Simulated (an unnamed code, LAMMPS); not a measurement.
# Water on KCl(100) at 300 K (164 atoms): cost and accuracy of settings, part 3 of 3

One fixed geometry of water on KCl(100) at 300 K (164 atoms) is solved on a ladder of settings. A setting counts as converged where the r.m.s. difference of forces stays under 1 % of the r.m.s. force.

unnamed code; Kohn-Sham DFT, PBE+D4, PAW (set soft_2), plane waves.

The cell: 16 K, 16 Cl, 44 O and 88 H. The network of contacts between molecules at the start is that of the classical potential that made the cell. The Brillouin zone is sampled at Γ only, in a cell whose shortest periodic width is 13 Å.

So far. Step 7 (Cutoff 350 eV): Forces differ from the reference by 8.8 meV/Å r.m.s., 1.8 % of their size, over a tolerance of 1 %; the energy by +31 meV/atom, the pressure by +0.037 GPa and the gap by -0.0079 eV. Step 8 (Other settings): Forces differ from the reference by 0.007 meV/Å r.m.s., 0.0014 % of their size, well within a tolerance of 1 %.

### 9. All settings compared

Each row is set against the plane-wave reference (Kohn-Sham DFT, PBE+D4, PAW (set soft_2), plane waves; r.m.s. force component 0.475 eV/Å). Energies are set beside the reference only for runs with its functional, potentials and electron count. The program adds a Pulay correction for the finite basis to its stress, so pressure follows the cutoff otherwise than in a code without one. Times are for 8 threads of Arm Neoverse V1, shared host. The reference's time includes grids, which some other runs skip.

```
                                                                                                          run  Δ force, r.m.s. (meV/Å)  share of r.m.s. force (%)  Δ energy (meV/atom)  Δ pressure (GPa)  Δ gap (eV)  cycles     time  host memory (GiB)
                                                                                                    reference                        -                          -                    -                 -           -       9     33 s                3.1
                                                                                     support functions medium                     11.2                       2.37                -4.70           -0.0448      3.0e-4      25  2.7 min                4.2
                                                                                                cutoff 250 eV                      125                       26.3                  563            -0.721      -0.120      10     19 s                1.7
                                                                                          functional HSE06+D4                      319                       67.1                    -             -1.43        1.43      15    7 min                7.9
                                                                                                cutoff 350 eV                     8.76                       1.84                 31.1             0.037     -0.0079       9     25 s                2.4
crystal.symmetry.detect = false, scf.occupations.method = "methfessel_paxton" and scf.occupations.width = 0.2                    0.007                     0.0014                    -                 0           0       9     31 s                3.1
```

### 10. The reference in detail

The comparisons rest on this run, so its electronic structure is set out here.

Neighbours are counted within 1.21 Å (H-O), 3.18 Å (O-K), 3.57 Å (Cl-K).

Length of the force by element and coordination:

```
element  coordination  atoms  mean length of the force (eV/Å)  spread   least   most
     Cl           all     16                            0.167  0.0926  0.0603  0.401
      H           all     88                            0.938   0.341   0.201   1.60
      K           all     16                            0.201  0.0676  0.0605  0.304
      K             5      2                            0.242  0.0272   0.215  0.269
      K             6     14                            0.195  0.0696  0.0605  0.304
      O           all     44                            0.655   0.270   0.187   1.56
      O             2     30                            0.692   0.296   0.187   1.56
      O             3     14                            0.577   0.181   0.312  0.863
```

Löwdin charges by element and coordination (they lack the spilled electrons, 0.028 e an atom on average):

```
element  coordination  atoms  mean charge (e)  spread   least    most
     Cl           all     16           -0.685   0.019  -0.729  -0.650
      H           all     88            0.384  0.0115   0.355   0.411
      K           all     16            0.785  0.0022   0.783   0.790
      K             5      2            0.789  4.0e-4   0.788   0.789
      K             6     14            0.785  0.0019   0.783   0.790
      O           all     44           -0.699  0.0274  -0.755  -0.633
      O             2     30           -0.688  0.0253  -0.738  -0.633
      O             3     14            -0.72  0.0177  -0.755  -0.690
```

By region:

```
region  atoms  mean length of the force (eV/Å)
 solid     32                            0.184
liquid    132                            0.844
```

States in the cell by windows of 1 eV, zero at the Fermi level; the larger projections on atomic orbitals stand beside the total:

```
from (eV)  to (eV)  total   O p  solid  Cl p   H s  Cl s   K p
      -18      -16    0.0   0.0    0.0   0.0   0.0   0.0   0.0
      -16      -15    2.6   0.0    2.5   0.0   0.0   2.2   0.2
      -15      -14   28.6   0.0   28.3   0.0   0.2  24.8   2.2
      -14      -13   61.5   0.1   61.3   0.3   0.0   1.7  59.2
      -13      -12   35.3   0.1   35.2   0.1   0.0   1.5  33.6
      -12      -11    0.0   0.0    0.0   0.0   0.0   0.0   0.0
      -11      -10    3.6   2.5    0.0   0.0   1.1   0.0   0.0
      -10       -9   36.4  24.8    0.2   0.1  10.7   0.1   0.0
       -9       -8   46.6  32.2    0.2   0.1  13.4   0.1   0.0
       -8       -7    1.4   1.0    0.0   0.0   0.4   0.0   0.0
       -7       -6   16.7  12.8    0.2   0.1   1.8   0.0   0.0
       -6       -5   37.1  29.7    0.6   0.4   2.8   0.0   0.1
       -5       -4   34.6  29.5    0.8   0.6   1.4   0.0   0.0
       -4       -3   87.6  52.1   33.9  32.2   0.4   0.0   0.2
       -3       -2   95.2  35.8   58.2  57.5   0.3   0.0   0.3
       -2       -1    0.8   0.1    0.7   0.7   0.0   0.0   0.0
       -1        1    0.0   0.0    0.0   0.0   0.0   0.0   0.0
        1        2    0.5   0.0    0.1   0.0   0.2   0.0   0.0
        2        3    2.4   0.1    0.5   0.0   1.2   0.1   0.0
        3        4   11.7   0.8    3.2   0.2   5.0   0.3   0.0
        4        5   31.1   1.7    8.4   0.7   8.8   0.5   0.1
```

Between -26 and -18 eV lie 88 more states.

The stored curve holds about 576 of the 608 electrons; the rest, give or take the few that broadening carries across the Fermi level, lie in deeper levels below its range.

The levels nearest the highest filled one (over half full), pooled over k-points and spins:

```
level less the highest filled one (eV)  occupation
                                -0.325           2
                                -0.234           2
                                -0.200           2
                                -0.194           2
                                -0.154           2
                                     0           2
                                  4.12           0
                                  5.07           0
                                  5.35           0
                                  5.45           0
                                  5.56           0
                                  5.63           0
```

Planar average of the electrostatic potential energy along the normal, with the Fermi level as zero, after a running mean with a triangular window 4 Å wide at its base:

```
height (Å)  potential energy (eV)
       0.0                  -2.05
       0.4                  -1.61
       0.7                  -1.01
       1.2                  -0.23
       1.6                   0.03
       2.1                  -0.33
       2.3                  -0.85
       2.8                  -1.71
       3.2                  -1.98
       3.5                  -1.66
       4.0                  -0.72
       4.4                   0.17
       4.8                   0.69
       5.1                   0.77
       5.6                   0.50
       6.0                   0.04
       6.3                  -0.13
       6.8                  -0.08
       7.2                   0.13
       7.6                   0.33
       7.9                   0.47
       8.4                   0.69
       8.8                   0.87
       9.1                   0.93
       9.5                   0.87
      10.0                   0.65
      10.4                   0.29
      10.7                   0.07
      11.2                   0.01
      11.6                   0.36
      11.9                   0.59
      12.3                   0.63
      12.8                   0.20
      13.2                  -0.64
      13.5                  -1.30
      13.9                  -1.99
```

Valence density in the cb plane at fractional x = 0.235, with atoms of Cl and K and H and O within 0.2 Å of it. It is the smooth field of the valence electrons, not physical close to the nuclei.

Values in e/Å³, 13 rows by 16 columns, each cell a mean:
```
1.1 0.2 0.3 1.9 0.8 0.1 2.4 2.6 0.1 0.0 0.0 0.5 4.3 1.5 0.2 0.9
0.1 0.0 0.0 0.1 0.1 0.0 0.3 0.5 0.0 0.0 0.0 0.2 1.7 0.4 0.0 0.1
1.5 0.1 0.3 1.1 0.7 0.1 0.7 2.9 0.4 0.0 0.0 0.0 0.3 0.2 0.1 1.1
2.4 0.2 0.5 1.3 0.9 0.1 1.0 2.6 0.4 0.0 0.0 0.0 0.8 0.9 0.1 1.8
0.2 0.0 0.1 0.2 0.1 0.0 0.0 0.1 0.0 0.0 0.0 0.0 0.4 0.4 0.0 0.1
0.7 0.1 0.1 1.0 0.4 0.1 0.3 0.5 0.1 1.1 1.4 0.3 0.3 0.2 0.1 0.6
1.4 0.3 0.5 3.3 1.5 0.3 2.7 1.2 0.1 0.9 1.1 0.2 0.2 0.2 0.2 1.3
0.4 0.1 0.1 0.5 0.2 0.1 0.3 0.2 0.0 0.1 0.1 0.0 0.0 0.0 0.0 0.3
0.4 0.0 0.1 0.5 0.2 0.0 0.0 0.0 0.1 0.1 0.0 0.0 0.1 0.1 0.0 0.3
2.8 0.2 0.5 1.4 1.0 0.1 0.1 0.4 0.1 0.0 0.0 0.4 3.3 1.3 0.1 2.1
0.9 0.1 0.2 0.9 0.5 0.0 0.4 1.7 0.3 0.1 0.3 0.5 1.6 0.6 0.1 0.7
0.2 0.0 0.0 0.2 0.1 0.0 0.2 0.5 0.1 0.4 1.4 0.3 0.0 0.0 0.0 0.2
1.2 0.3 0.4 2.6 1.1 0.1 1.1 1.2 0.1 0.1 0.3 0.2 0.2 0.1 0.2 1.1
```
Columns run along c (14.1 Å), rows up along b (12.6 Å). Atoms in or near the plane, at fractional coordinates: Cl at (0.00, 0.00), Cl at (0.22, 0.25), K at (0.22, 0.00), K at (0.00, 0.25), Cl at (0.00, 0.50), Cl at (0.22, 0.75), K at (0.22, 0.50), K at (0.00, 0.75), H at (0.68, 0.54), O at (0.79, 0.24), H at (0.73, 0.21), O at (0.46, 0.76), H at (0.39, 0.74), H at (0.80, 0.66) and more.

Electrostatic potential energy in the cb plane at fractional x = 0.235, with atoms of Cl and K and H and O within 0.2 Å of it. With pseudopotentials it is smooth inside the atoms' cores, unlike the true potential.

Ten even steps from '0' (-44 eV) to '9' (7 eV), each cell a mean:
```
0279997410268997201799999999984133279851
7899998866789999624899999999971015689987
9999999999999999723899999999985158999999
8899999999999999988999999999985279999998
4579999754689999864589999999999899999874
0158998300169984310059999999999978999730
0268998410279984453589999999999756999741
6789999877899999999999999999999636999886
9999999999999999999999999999999647999999
9999999988899999999999999888999999999999
4689998644589999884489974341599999899975
0169997300158996223489974365799999889830
0279997410268996337999998899999999999851
7899999866789999989999999999999999999987
9999999999999999999999899999999999999999
8999999999999999999999999999999999999998
4579999754689999999999999999999899999874
0158998300169999988999999999985126999730
0268998410279999853799999999522016999841
6789999877899999963599999999757789999987
9999999999999999987899999768999999999999
9999999988999999977899998657899999999999
4689998644589999988999999986689999999975
0169997300158998535899999998899998899830
```
Columns run along c (14.1 Å; values clipped at the 3rd and 97th percentile), rows up along b (12.6 Å). Atoms in or near the plane, at fractional coordinates: Cl at (0.00, 0.00), Cl at (0.22, 0.25), K at (0.22, 0.00), K at (0.00, 0.25), Cl at (0.00, 0.50), Cl at (0.22, 0.75), K at (0.22, 0.50), K at (0.00, 0.75), H at (0.68, 0.54), O at (0.79, 0.24), H at (0.73, 0.21), O at (0.46, 0.76), H at (0.39, 0.74), H at (0.80, 0.66) and more.

Mean Löwdin charges: Cl -0.69, H +0.38, K +0.79, O -0.70 e (they miss 0.76 % of the electrons, so they add up to more than the cell's charge). The largest share in the top eV of filled states is Cl p (61 % of the projected weight), and in the lowest eV of empty states H s (53 % of the projected weight).

### 11. Structure statistics

These statistics describe the geometry on which the runs were made.

Density 1.48 g/cm³, 13.59 Å³ an atom.

Pair distribution functions g(r), in bins of 0.2 Å:

```
r (Å)  total   H-H    H-O  H-Cl   H-K   O-O  O-Cl
 0.90   3.12  0.00  10.85  0.00  0.00  0.00  0.00
 1.10   2.70  0.00   9.35  0.00  0.00  0.00  0.00
 1.30   0.00  0.00   0.00  0.00  0.00  0.00  0.00
 1.50   0.03  0.00   0.09  0.00  0.00  0.00  0.00
 1.70   1.66  3.89   1.86  0.00  0.00  0.00  0.00
 1.90   0.60  0.75   1.27  0.16  0.00  0.00  0.00
 2.10   0.67  1.29   0.73  0.84  0.00  0.00  0.00
 2.30   0.63  1.59   0.34  0.72  0.00  0.00  0.00
 2.50   0.68  1.82   0.41  0.11  0.10  0.28  0.00
 2.70   0.94  1.43   0.78  0.09  0.00  3.53  0.00
 2.90   1.08  1.34   1.38  0.00  0.14  2.82  0.15
 3.10   1.79  1.32   2.31  0.06  0.38  1.52  1.04
 3.30   1.39  1.44   2.31  0.28  0.63  2.35  0.71
 3.50   1.44  1.55   2.33  0.56  1.04  1.90  0.10
 3.70   1.15  1.50   1.50  0.61  1.07  1.40  0.00
 3.90   1.14  1.58   1.33  0.33  0.83  1.62  0.99
 4.10   1.04  1.42   1.33  0.30  0.71  0.92  0.81
 4.30   1.05  1.39   1.33  0.44  0.24  1.09  1.43
 4.50   1.41  1.41   0.90  0.96  0.46  1.10  0.81
 4.70   0.96  1.14   1.11  0.97  0.60  1.17  0.40
 4.90   0.97  1.10   1.14  1.05  0.58  1.25  0.42
 5.10   1.01  1.11   1.14  1.19  0.66  1.38  0.53
 5.30   0.90  1.11   1.02  0.49  0.72  0.91  0.58
 5.50   1.04  1.11   1.16  0.61  0.44  0.91  0.67
 5.70   0.99  1.23   1.43  0.31  0.75  0.88  0.70
 5.90   0.96  1.23   1.07  0.50  0.86  1.29  0.91
 6.10   1.02  1.13   1.25  1.01  0.68  1.35  0.51
 6.30   1.09  1.11   1.06  1.03  0.90  1.41  0.51
```

Bonds by pair of elements; cutoffs follow the first minimum of g(r), held within bounds set by covalent radii, and pairs that aren't listed don't count as bonded:

```
pair A-B  cutoff (Å)  bonds  mean length (Å)  spread (Å)  shortest (Å)  B about A  A about B
     H-O        1.21     88                1           0             1          1          2
     O-K        3.18     14             2.82         0.1          2.66      0.318      0.875
    Cl-K        3.57     80             3.15           0          3.15          5          5
```

How many atoms have how many bonded neighbours:

```
element  mean   1   2   3   5   6
     Cl     5   0   0   0  16   0
      H     1  88   0   0   0   0
      K  5.88   0   0   0   2  14
      O  2.32   0  30  14   0   0
```

Bond angles, per cent of each kind in bins of 5°:

```
angle (°)  Cl-K-Cl  K-Cl-K  Cl-K-O  H-O-H  H-O-K
    65–70      0.0     0.0     1.4    0.0    0.0
    70–75      0.0     0.0     0.0    0.0    3.6
    75–80      0.0     0.0     1.4    0.0    0.0
    80–85      0.0     0.0    18.6    0.0    0.0
    85–90      0.0     0.0    18.6    0.0    0.0
    90–95     80.0    80.0    18.6    0.0    3.6
   95–100      0.0     0.0    18.6    0.0   14.3
  100–105      0.0     0.0     1.4    0.0   17.9
  105–110      0.0     0.0     0.0  100.0    3.6
  110–115      0.0     0.0     1.4    0.0    7.1
  115–120      0.0     0.0     0.0    0.0    3.6
  120–125      0.0     0.0     0.0    0.0   10.7
  125–130      0.0     0.0     0.0    0.0    3.6
  130–135      0.0     0.0     0.0    0.0    0.0
  135–140      0.0     0.0     0.0    0.0   14.3
  140–145      0.0     0.0     0.0    0.0    3.6
  145–150      0.0     0.0     0.0    0.0    7.1
  150–155      0.0     0.0     0.0    0.0    3.6
  155–160      0.0     0.0     1.4    0.0    3.6
  160–165      0.0     0.0     0.0    0.0    0.0
  165–170      0.0     0.0     4.3    0.0    0.0
  170–175      0.0     0.0     7.1    0.0    0.0
  175–180     20.0    20.0     7.1    0.0    0.0
```

Bond angles (no mean is given where the spread exceeds 20°):

```
  angle  count  mean (°)  spread (°)
Cl-K-Cl    160         -           -
 K-Cl-K    160         -           -
 Cl-K-O     70         -           -
  H-O-H     44       110           0
  H-O-K     28         -           -
```

Hydrogen bonds between water molecules (O–O under 3.5 Å, H–O···O angle under 30°):

```
hydrogen bonds to other water  molecules
                            0          0
                            1          1
                            2          7
                            3         23
                            4         11
                            5          2
```

First shells of the ions:

```
ion  count                 shell  mean number
  K     16  water O within 3.6 A            1
```

Bond length by coordination (bonds to H left out):

```
element  coordination  atoms  mean bond length (Å)
      K             5      2                  3.15
      K             6     14                  3.09
      O             3     14                  2.82
```

By these cutoffs all Cl atoms have 5, all H atoms have 1, 88 % of K atoms have 6 and 68 % of O atoms have 2 bonded neighbours. The 44 water molecules hold 3.14 hydrogen bonds each to other water on average, with a mean O–O distance of 2.89 Å. Ion shells in this frame: K 1.0 (water O within 3.6 Å).

The surroundings of H59, which bears the longest force, nearest first, numbered as they follow in the input and with coordinates relative to it.

```
atom      x      y      z  distance (Å)  bonds  Löwdin charge (e)     Fx     Fy  Fz (eV/Å)
 H59   0.00   0.00   0.00          0.00      1               0.38   1.35  -0.47       0.71
 O57   0.98   0.19  -0.01          1.00      2              -0.68  -0.71   0.02       0.38
 H58   1.31   0.32   0.92          1.63      1               0.39  -0.95  -0.15      -0.88
H101  -1.01   0.97  -1.25          1.88      1               0.40  -0.91   0.01      -0.99
 O39  -1.36  -1.80   0.52          2.31      2              -0.72   0.18  -0.15      -0.04
H157   1.87   0.48  -1.52          2.46      1               0.39   0.31   0.87      -0.26
 O99  -1.89   1.07  -1.72          2.77      2              -0.64   0.82  -0.09       0.26
 H41  -1.81  -1.67   1.40          2.83      1               0.39   0.30  -0.67      -0.43
H116  -0.26   0.60   2.79          2.87      1               0.38  -1.05  -0.10       0.34
 H40  -0.93  -2.70   0.50          2.90      1               0.38  -0.53   1.00       0.32
H128  -1.77  -1.83  -1.61          3.01      1               0.40   0.75  -0.98      -0.44
```

The column of bonds counts only the pairs H-O within 1.21 Å, O-K within 3.18 Å, Cl-K within 3.57 Å; other neighbours, such as metal atoms beside each other in a compound, aren't counted, and periodic images can show an atom twice.

### 12. Summary of results

```
free energy per atom                             : -416.6298 eV/atom
pressure                                         : -1.416 GPa
r.m.s. force component                           : 0.475 eV/Å
gap (highest filled to lowest empty level) : 4.119 eV
wall time of the 6 DFT runs                      : 12 min
```

What this shows: No finished run tests a higher cutoff or a denser k-mesh on its own, so convergence there is open. Of the numerical variants, crystal.symmetry.detect = false, scf.occupations.method = "methfessel_paxton" and scf.occupations.width = 0.2 (0.0014 %) stays within 1 % of the reference; cutoff 350 eV (1.8 %), support functions medium (2.4 %) and cutoff 250 eV (26 %) lie over 1 %. The change to functional HSE06+D4 moves the forces by 319 meV/Å r.m.s. (67 %). At 164 atoms the run with support functions medium takes roughly 5.0 times the time of plane waves (whose run also made extra analyses, so the like-for-like ratio is larger), in 25 SCF cycles against 9. In energy the support functions at preset levels lie below plane waves at 420 eV. Their grid holds more waves than that cutoff, so part of the difference is likely the reference's own basis error. The gap changes by +1.43 eV with HSE06 (besides, the parameters of the dispersion term change with the functional).

Between filled and empty levels lie 4.12 eV at Γ alone; the mesh holds the band edges only if they fold onto it, so the gap at this level can be narrower or closed, while semilocal functionals tend to narrow gaps against experiment. By these cutoffs all Cl atoms have 5, all H atoms have 1, 88 % of K atoms have 6 and 68 % of O atoms have 2 bonded neighbours. The 44 water molecules hold 3.14 hydrogen bonds each to other water on average, with a mean O–O distance of 2.89 Å.

Caveats: The force components of 0.48 eV/Å r.m.s. reflect the temperature of the frame as well as the gap between the generating potential and DFT, above all in bond lengths inside molecules. The pressure of a single frame lacks the kinetic term.

[Logs are printed without paths, hosts, clocks, repeated set-up lines and the standing remarks that a program may print on its own settings, such as how far it seeks lower states.]

[Hosts, paths, dates, database ids (printed as entryN), source tags and the programs' standing remarks are cut or masked in the printed files.]
